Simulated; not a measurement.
# Simulated STM of Ag(100)-p(2x2)-Sn, hollow site, part 3 of 3

Wanted: filled- and empty-state images of Ag(100)-p(2x2)-Sn, hollow site.

Plane-wave DFT, PBE, built-in PAW (the session's first sound run).

So far, work function, upper face (eV): step 2 (relaxation) 4.29; step 3 (images and spectra) 4.26.

**4. Another functional: hamiltonian.xc = "r2scan"**

This step: plane-wave DFT, r2SCAN, built-in PAW; Tersoff-Hamann images, but for the change named below.

The geometry is kept and the functional is r2SCAN; other changes against the main runs: but for the change named below files and cutoff 420 → 500.

Input file input.yaml:

```yaml
crystal:
  lattice:
    - [5.7841334701, 0.0, 0.0]
    - [0.0, 5.7841334701, 0.0]
    - [0.0, 0.0, 25.1859019967]
  atoms:
    - { symbol: Ag, position: [0.25, 0.25, 0.3374903945] }
    - { symbol: Ag, position: [0.25, 0.75, 0.3374903945] }
    - { symbol: Ag, position: [0.75, 0.25, 0.3374903945] }
    - { symbol: Ag, position: [0.75, 0.75, 0.3374903945] }
    - { symbol: Ag, position: [0.0, 0.0, 0.4186866129] }
    - { symbol: Ag, position: [0.0, 0.5, 0.4186866129] }
    - { symbol: Ag, position: [0.5, 0.0, 0.4186866129] }
    - { symbol: Ag, position: [0.5, 0.5, 0.4186866129] }
    - { symbol: Ag, position: [0.25, 0.25, 0.5027080136] }
    - { symbol: Ag, position: [0.25, 0.75, 0.5024215578] }
    - { symbol: Ag, position: [0.75, 0.25, 0.5024215578] }
    - { symbol: Ag, position: [0.75, 0.75, 0.5023815771] }
    - { symbol: Ag, position: [-0.0056903286, -0.0056903286, 0.5862682263] }
    - { symbol: Ag, position: [-0.0056903286, 0.5056903286, 0.5862682263] }
    - { symbol: Ag, position: [0.5056903286, -0.0056903286, 0.5862682263] }
    - { symbol: Ag, position: [0.5056903286, 0.5056903286, 0.5862682263] }
    - { symbol: Sn, position: [0.25, 0.25, 0.6598126823] }
kpoints:
  mp_grid: { grid: [10, 10, 1] }
hamiltonian:
  xc: r2scan
scf:
  occupations: { method: fermi_dirac, width: 0.05 }
  convergence: { dr2_threshold: 1.0e-09 }
  n_extra_bands: 33
efield:
  axis: 3
  dipole_correction: true
  ramp_position: 0.97
  ramp_width: 0.06
output:
  band_densities: [{ e_range: [-1.0, 0] }, { e_range: [0, 1.0] }]
  write_potential: true
  write_density: true
  volumetric_format: npy
```

On the command line:

```
$ dft run input.yaml --threads 4 --pin off --max-ram 12288MiB --backend cpu --events-out ev --progress --plain --runs-dir out
```

Numbers of over 12 decimals in the logs are rounded to 6 here.

The log of the run:

```text
[...]
Crystal: 17 atoms, lattice volume = 842.625 Å³
Basis set: ecut = 500 eV, 21431 PW (Γ), exchange–correlation on 180×180×768 points (64 copies of the dense FFT grid, shifted against one another)
Bands: 192, of which v1, the nominal top of the filled ones, is band 159 counted from 1 (158 counted from 0)
Symmetry: 8 space group operations
[...]
k-points: 21 of 100
[...]
SCF iter   1: F=—  HF=-127697.466873 eV  |F-HF|=—  |Δ(HF+E_count)|=         —  Δρ=6.36e-3  dr2=5.94e-1  dr2_τ=1.41e-2  ethr=1.77e-3  p=0.002 e·Å  D=4.16e-4 V/Å  ΔV_dip=-0.01 eV  dr2_dipole=1.01e-1  V_vac-E_F(+/−)=4.20/4.21 eV  ⟨swp⟩=6.8  Hψ=16304  notcnv=0  defer=255
[...]
SCF iter  16: F=-127697.419320 eV  HF=-127697.419320 eV  |F-HF|=4.51e-10  |Δ(HF+E_count)|=   2.01e-9  Δρ=8.79e-8  dr2=3.28e-10  dr2_τ=3.33e-12  ethr=1.00e-12  p=-0.058 e·Å  D=-1.25e-2 V/Å  ΔV_dip=0.32 eV  dr2_dipole=6.19e-11  V_vac-E_F(+/−)=4.43/4.11 eV  ⟨swp⟩=5.4  Hψ=10617  notcnv=0
SCF 1 converged in 16 iterations: F = -127697.419320 eV  dr2 = 3.28e-10
[...]
SCF converged after 16 iterations
an eigenvalue changed by more than its tolerance at an iteration that met the thresholds in force, so the SCF went on 2 times, its first undamped step at iteration 14: the last check found none over its tolerance
Free energy (F): -127697.419320 eV
[...]
Internal energy: -127697.363059 eV  (E = F + TS)
E sigma→0 (E₀):  -127697.391190 eV
Entropy (-TS):   -0.056262 eV (-3.310 meV/atom)
Fermi energy:    3.219932 eV
Dipole field:    D = -0.012525 V/Å  (p = -0.058325 e·Å, saw-weighted, corrected)
Work function:   Φ+ = 4.4299 eV   Φ− = 4.1144 eV
[...]
--- Band table (eV; the first three rows and the last of 21) ---
  k-point 0: bands = [... 155 lower, 2.7268, 2.7641, 2.7801, 3.2256, 3.2663, 3.2663, 3.3543, 3.4348, ... 29 higher]
  k-point 1: bands = [... 155 lower, 2.7839, 2.7906, 2.9379, 3.1457, 3.3020, 3.3691, 3.5298, 3.9101, ... 29 higher]
  k-point 2: bands = [... 155 lower, 2.7089, 2.9260, 2.9368, 3.1631, 3.3991, 3.5492, 3.8107, 4.2587, ... 29 higher]
  k-point 20: bands = [... 155 lower, 1.0282, 1.2766, 1.5208, 2.6722, 2.6722, 3.2090, 3.2358, 4.6391, ... 29 higher]
--- Band densities, each state counted as filled ---
  window                                       electrons  max residual (eV)  cut levels
  e_range: [-1, 0]                              4.920000             1.2e-6           0
  e_range: [0, 1]                               5.980000             6.8e-5           0
```

Elapsed: 3.7 min, on 4 threads of Intel Xeon Platinum 8488C (Sapphire Rapids), shared host; peak memory 7.5 GiB; 14 min of CPU time.

Numbers from this step:

```yaml
energy_at_zero_smearing: -127697.3912 eV
work_function_upper_face: 4.430 eV
work_function_lower_face: 4.114 eV
dipole_along_the_normal: -0.05833 e·Å
decay_constant_at_minus_1_v: 1.222 Å⁻¹
decay_constant_at_plus_1_v: 1.140 Å⁻¹
step_between_the_vacuum_levels: 0.3155 eV
```

Tip height over the top atom over a1 and a2. Constant current at the density 3.596e-05 e/Å^3, sample bias -1 V.

Ten even steps from '0' (2.51 Å) to '9' (3.95 Å):
```
66777777776654432223455
55667777666544322122345
45566666655443211112234
34455555554332110001223
33444554443322100000122
23444444443321100000112
33444444443321100000122
34455555544332110001123
44556666555433211111234
55666776665543321122344
56777777776654332223445
67788888877665433333456
77888888887765543334566
78889999988776544445567
78899999998876554445667
88999999998876654445677
88999999998877654455677
88999999998877654455677
88999999998876654445677
78899999988876554445667
78889999888776544444567
77888888887765443334556
67778888777655433233456
```
Columns: a1 from 0 to 0.978; rows upwards: a2 from 0 to 0.978.

Tip height over the top atom over a1 and a2. Constant current at the density 5.978e-05 e/Å^3, sample bias +1 V.

Ten even steps from '0' (2.33 Å) to '9' (3.99 Å):
```
66777887777655432223456
56677777766554322122345
45566666655443211112234
34555555554432110001223
33444554443322100000122
23344444443321100000112
33444444443321100000122
34455555544332110001123
45566666655443211111234
56667777666544321122345
66777777776654432223455
67788888877665433334456
77888998888766543334567
78899999988776544445567
88999999998876654445677
88999999998877654445677
88999999999877654455678
88999999999877654455678
88999999998877654445677
88899999998876654445677
78889999988776544345567
77888888887766543334566
67788888877665433233456
```
Columns: a1 from 0 to 0.978; rows upwards: a2 from 0 to 0.978.

The work function comes to 4.43 eV, +0.17 eV from the first level.

**5. Another functional: hamiltonian.xc = "lda"**

This step: plane-wave DFT, LDA, built-in PAW; Tersoff-Hamann images, but for the change named below.

The geometry is kept and the functional is LDA; other changes against the main runs: but for the change named below files.

Changes to input.yaml since step 4:

```diff
@@ -26,3 +26,3 @@
 hamiltonian:
-  xc: r2scan
+  xc: lda
 scf:
```

The log of the run:

```text
[...]
Crystal: 17 atoms, lattice volume = 842.625 Å³
Basis set: ecut = 420 eV, 16529 PW (Γ)
Bands: 192, of which v1, the nominal top of the filled ones, is band 159 counted from 1 (158 counted from 0)
Symmetry: 8 space group operations
[...]
k-points: 21 of 100
[...]
SCF iter   1: F=—  HF=-125204.156988 eV  |F-HF|=—  |Δ(HF+E_count)|=         —  Δρ=8.07e-3  dr2=6.07e-1  ethr=1.77e-3  p=0.002 e·Å  D=4.17e-4 V/Å  ΔV_dip=-0.01 eV  dr2_dipole=2.63e-2  V_vac-E_F(+/−)=4.47/4.48 eV  ⟨swp⟩=6.9  Hψ=16278  notcnv=0  defer=279
[...]
SCF iter  12: F=-125204.023181 eV  HF=-125204.023181 eV  |F-HF|=2.62e-10  |Δ(HF+E_count)|=   3.29e-9  Δρ=1.91e-7  dr2=4.32e-10  ethr=1.00e-12  p=0.016 e·Å  D=3.36e-3 V/Å  ΔV_dip=-0.08 eV  dr2_dipole=8.01e-11  V_vac-E_F(+/−)=4.52/4.61 eV  ⟨swp⟩=17.3  Hψ=16938  notcnv=0
SCF 1 converged in 12 iterations: F = -125204.023181 eV  dr2 = 4.32e-10
[...]
SCF converged after 12 iterations
Free energy (F): -125204.023181 eV
[...]
Internal energy: -125203.964697 eV  (E = F + TS)
E sigma→0 (E₀):  -125203.993939 eV
Entropy (-TS):   -0.058484 eV (-3.440 meV/atom)
Fermi energy:    2.887919 eV
Dipole field:    D = 0.003352 V/Å  (p = 0.015610 e·Å, saw-weighted, corrected)
Work function:   Φ+ = 4.5217 eV   Φ− = 4.6062 eV
[...]
--- Band table (eV; the first three rows and the last of 21) ---
  k-point 0: bands = [... 155 lower, 2.4176, 2.4635, 2.4693, 2.8462, 2.9171, 2.9532, 2.9532, 3.0610, ... 29 higher]
  k-point 1: bands = [... 155 lower, 2.4782, 2.5046, 2.5924, 2.7658, 2.9891, 2.9906, 3.1500, 3.5305, ... 29 higher]
  k-point 2: bands = [... 155 lower, 2.3784, 2.6238, 2.6340, 2.8218, 3.0827, 3.1491, 3.4249, 3.8616, ... 29 higher]
  k-point 20: bands = [... 155 lower, 0.8475, 1.0733, 1.3010, 2.3942, 2.3942, 2.8787, 2.9015, 4.2516, ... 29 higher]
--- Band densities, each state counted as filled ---
  window                                       electrons  max residual (eV)  cut levels
  e_range: [-1, 0]                              4.860000             2.6e-6           0
  e_range: [0, 1]                               6.360000             1.8e-4           0
```

Wall time 98 s (4 threads); peak memory 5.2 GiB.

Numbers from this step:

```yaml
energy_at_zero_smearing: -125203.9939 eV
work_function_upper_face: 4.522 eV
work_function_lower_face: 4.606 eV
dipole_along_the_normal: 0.01561 e·Å
decay_constant_at_minus_1_v: 1.209 Å⁻¹
decay_constant_at_plus_1_v: 1.123 Å⁻¹
step_between_the_vacuum_levels: -0.08443 eV
```

Tip height over the top atom over a1 and a2. Constant current at the density 3.773e-05 e/Å^3, sample bias -1 V.

Ten even steps from '0' (2.50 Å) to '9' (3.96 Å):
```
56677777665443222344
45566666554432111234
34555555543321000123
33445554433210000012
23444444432210000012
33445554433210000012
34555555543321000123
45566666554432111234
56677777665443222344
67778887776543323345
77888888877654333456
78899999887655444556
78999999987765444567
88999999988765545567
88999999988765545567
88999999988765545567
78999999987765444567
78899999887655444556
77888888877654333456
67778887776543323345
```
Columns: a1 from 0 to 0.95; rows upwards: a2 from 0 to 0.95.

Tip height over the top atom over a1 and a2. Constant current at the density 7.797e-05 e/Å^3, sample bias +1 V.

Values in Å, 12 rows by 16 columns, each cell a mean:
```
3.26 3.38 3.47 3.53 3.54 3.52 3.46 3.37 3.21 3.04 2.84 2.66 2.58 2.69 2.87 3.07
3.00 3.13 3.22 3.28 3.30 3.27 3.21 3.11 2.95 2.78 2.59 2.43 2.37 2.45 2.62 2.81
2.81 2.94 3.04 3.10 3.12 3.09 3.03 2.93 2.76 2.59 2.42 2.29 2.24 2.31 2.45 2.62
2.91 3.04 3.13 3.19 3.21 3.18 3.12 3.02 2.86 2.69 2.51 2.36 2.30 2.38 2.54 2.72
3.16 3.29 3.38 3.43 3.45 3.43 3.37 3.27 3.11 2.94 2.74 2.57 2.50 2.60 2.78 2.97
3.40 3.52 3.61 3.66 3.68 3.65 3.60 3.51 3.35 3.18 2.99 2.80 2.72 2.83 3.02 3.21
3.60 3.71 3.79 3.84 3.86 3.84 3.78 3.69 3.55 3.38 3.19 3.01 2.93 3.04 3.23 3.41
3.70 3.81 3.89 3.94 3.95 3.93 3.88 3.80 3.65 3.49 3.31 3.13 3.05 3.16 3.34 3.52
3.74 3.86 3.93 3.98 4.00 3.98 3.92 3.84 3.70 3.54 3.36 3.18 3.10 3.21 3.39 3.57
3.72 3.84 3.92 3.96 3.98 3.96 3.90 3.82 3.68 3.52 3.33 3.16 3.08 3.18 3.37 3.55
3.64 3.75 3.84 3.88 3.90 3.88 3.82 3.74 3.59 3.43 3.24 3.06 2.98 3.09 3.28 3.46
3.50 3.62 3.70 3.75 3.77 3.74 3.69 3.60 3.45 3.28 3.09 2.90 2.83 2.93 3.12 3.31
```
Columns: a1 from 0 to 0.95; rows upwards: a2 from 0 to 0.95.

The work function comes to 4.52 eV, +0.26 eV from the first level.

**6. The same run with other settings**

This step: plane-wave DFT, PBE, built-in PAW; Tersoff-Hamann images.

A run with a changed input: it repeats the earlier run that gave the images with kpoints.mp_grid.grid from [10, 10, 1] to [3, 3, 1]; its output block differs too.

Changes to input.yaml since step 5:

```diff
@@ -24,5 +24,5 @@
 kpoints:
-  mp_grid: { grid: [10, 10, 1] }
+  mp_grid: { grid: [3, 3, 1] }
 hamiltonian:
-  xc: lda
+  xc: pbe
 scf:
```

The log of the run:

```text
[...]
Crystal: 17 atoms, lattice volume = 842.625 Å³
Basis set: ecut = 420 eV, 16529 PW (Γ)
Bands: 192, of which v1, the nominal top of the filled ones, is band 159 counted from 1 (158 counted from 0)
Symmetry: 8 space group operations
[...]
k-points: 3 of 9
[...]
SCF iter   1: F=—  HF=-127469.032683 eV  |F-HF|=—  |Δ(HF+E_count)|=         —  Δρ=1.90e-3  dr2=3.49e-1  ethr=1.77e-3  p=0.002 e·Å  D=4.17e-4 V/Å  ΔV_dip=-0.01 eV  dr2_dipole=6.42e-2  V_vac-E_F(+/−)=4.08/4.09 eV  ⟨swp⟩=6.7  Hψ=2339  notcnv=0  defer=49
[...]
SCF iter  13: F=-127469.026953 eV  HF=-127469.026953 eV  |F-HF|=1.14e-9  |Δ(HF+E_count)|=   1.86e-9  Δρ=1.78e-7  dr2=5.10e-10  ethr=1.00e-12  p=-0.018 e·Å  D=-3.86e-3 V/Å  ΔV_dip=0.10 eV  dr2_dipole=2.94e-11  V_vac-E_F(+/−)=4.32/4.22 eV  ⟨swp⟩=16.3  Hψ=2418  notcnv=0
SCF 1 converged in 13 iterations: F = -127469.026953 eV  dr2 = 5.10e-10
[...]
SCF converged after 13 iterations
Free energy (F): -127469.026953 eV
[...]
Internal energy: -127468.924896 eV  (E = F + TS)
E sigma→0 (E₀):  -127468.975924 eV
Entropy (-TS):   -0.102057 eV (-6.003 meV/atom)
Fermi energy:    3.250388 eV
Dipole field:    D = -0.003867 V/Å  (p = -0.018007 e·Å, saw-weighted, corrected)
Work function:   Φ+ = 4.3211 eV   Φ− = 4.2237 eV
[...]
--- Band table (eV) ---
  k-point 0: bands = [... 155 lower, 2.7631, 2.7631, 2.7795, 3.1988, 3.2709, 3.2811, 3.2811, 3.4021, ... 29 higher]
  k-point 1: bands = [... 155 lower, 2.2938, 3.1739, 3.1915, 3.4398, 3.6352, 3.9599, 4.1433, 4.3024, ... 29 higher]
  k-point 2: bands = [... 155 lower, 1.5003, 1.6262, 1.9963, 2.8178, 2.8487, 3.3338, 3.8302, 4.6315, ... 29 higher]
--- Band densities, each state counted as filled ---
  window                                       electrons  max residual (eV)  cut levels
  e_range: [-1, 0]                              5.777778             2.7e-6           0
  e_range: [0, 1]                               6.444444             5.7e-5           0
```

Run time: 14 s. Hardware: 4 threads; peak memory 2.3 GiB; 54 s of CPU time.

```csv
quantity,this run,earlier run,difference
"work function, upper face (eV)",4.321,4.263,0.059
"work function, lower face (eV)",4.224,4.181,0.043
dipole along the normal (e·Å),-0.01801,-0.01505,-0.0030
decay constant at -1 V (Å⁻¹),1.152,1.167,-0.015
"corrugation at -1 V, setpoint from 3.5 Å (Å)",1.768,1.506,0.26
decay constant at +1 V (Å⁻¹),1.055,1.077,-0.022
"corrugation at +1 V, setpoint from 3.5 Å (Å)",1.456,1.849,-0.39
```

What moves beyond 0.01 in its unit (for the dipole 0.5 % and 5e-5 e·Å, for corrugations under 0.1 Å a tenth of their size): corrugation at +1 V, setpoint from 3.5 Å (-0.393 Å), dipole along the normal (-0.00295 e·Å), corrugation at -1 V, setpoint from 3.5 Å (+0.262 Å), work function, upper face (+0.0585 eV) and work function, lower face (+0.0426 eV), among others.

The change shows in the results, which are not taken further.

**7. A changed input**

An input spoilt on purpose, to show how the run answers: it repeats the earlier run that gave the images with scf.convergence.dr2_threshold from 1e-09 to 0.0, and scf.max_iter set to 100; its output block differs too.

Changes to input.yaml since step 6:

```diff
@@ -24,3 +24,3 @@
 kpoints:
-  mp_grid: { grid: [3, 3, 1] }
+  mp_grid: { grid: [10, 10, 1] }
 hamiltonian:
@@ -29,4 +29,5 @@
   occupations: { method: fermi_dirac, width: 0.05 }
-  convergence: { dr2_threshold: 1.0e-09 }
+  convergence: { dr2_threshold: 0.0 }
   n_extra_bands: 33
+  max_iter: 100
 efield:
```

The log of the run:

```text
Error: invalid value for `scf.convergence.dr2_threshold`: must be finite and > 0; got 0 eV
```

The job ended after 0.03 s (4 threads; peak memory 0.042 GiB).

The input was rejected at the start.

The program's message: “Error: invalid value for `scf.convergence.dr2_threshold`: must be finite and > 0; got 0 eV”

The fault put into the input: a threshold that can't be met.

**8. What came out**

```yaml
work_function: 4.26 eV
filled_states_sample_bias_minus_0p3_v_setpoint_the_mean_density_at_3p5_a: corrugation 1.8 Å, highest over Sn
filled_states_sample_bias_minus_1_v_setpoint_the_mean_density_at_3p5_a: corrugation 1.5 Å, highest over Sn
filled_states_sample_bias_minus_2_v_setpoint_the_mean_density_at_3p5_a: corrugation 1.5 Å, highest over Sn
empty_states_sample_bias_plus_0p3_v_setpoint_the_mean_density_at_3p5_a: corrugation 2.0 Å, highest over Sn
empty_states_sample_bias_plus_1_v_setpoint_the_mean_density_at_3p5_a: corrugation 1.8 Å, highest over Sn
empty_states_sample_bias_plus_2_v_setpoint_the_mean_density_at_3p5_a: corrugation 1.8 Å, highest over Sn
```

What this shows: The bright spots lie over Sn in the filled states and over Sn in the empty states, with corrugations from 1.5 to 2.0 Å. Between 3 and 5 Å the density falls as exp(−2κz) with κ from 0.98 to 1.20 Å⁻¹, so the current drops by a factor of 7.1 to 11 per ångström. The Tersoff-Hamann model takes an s-wave tip and leaves out forces between tip and sample. The in-plane cell was held at the value typed in, not relaxed. Spin-orbit coupling is left out, which matters for the bands of elements this heavy.

[Logs are printed without paths, hosts, clocks, repeated set-up lines and the standing remarks that a program may print on its own settings, such as how far it seeks lower states.]

[Hosts, paths, dates, database ids (printed as entryN), source tags and the programs' standing remarks are cut or masked in the printed files.]
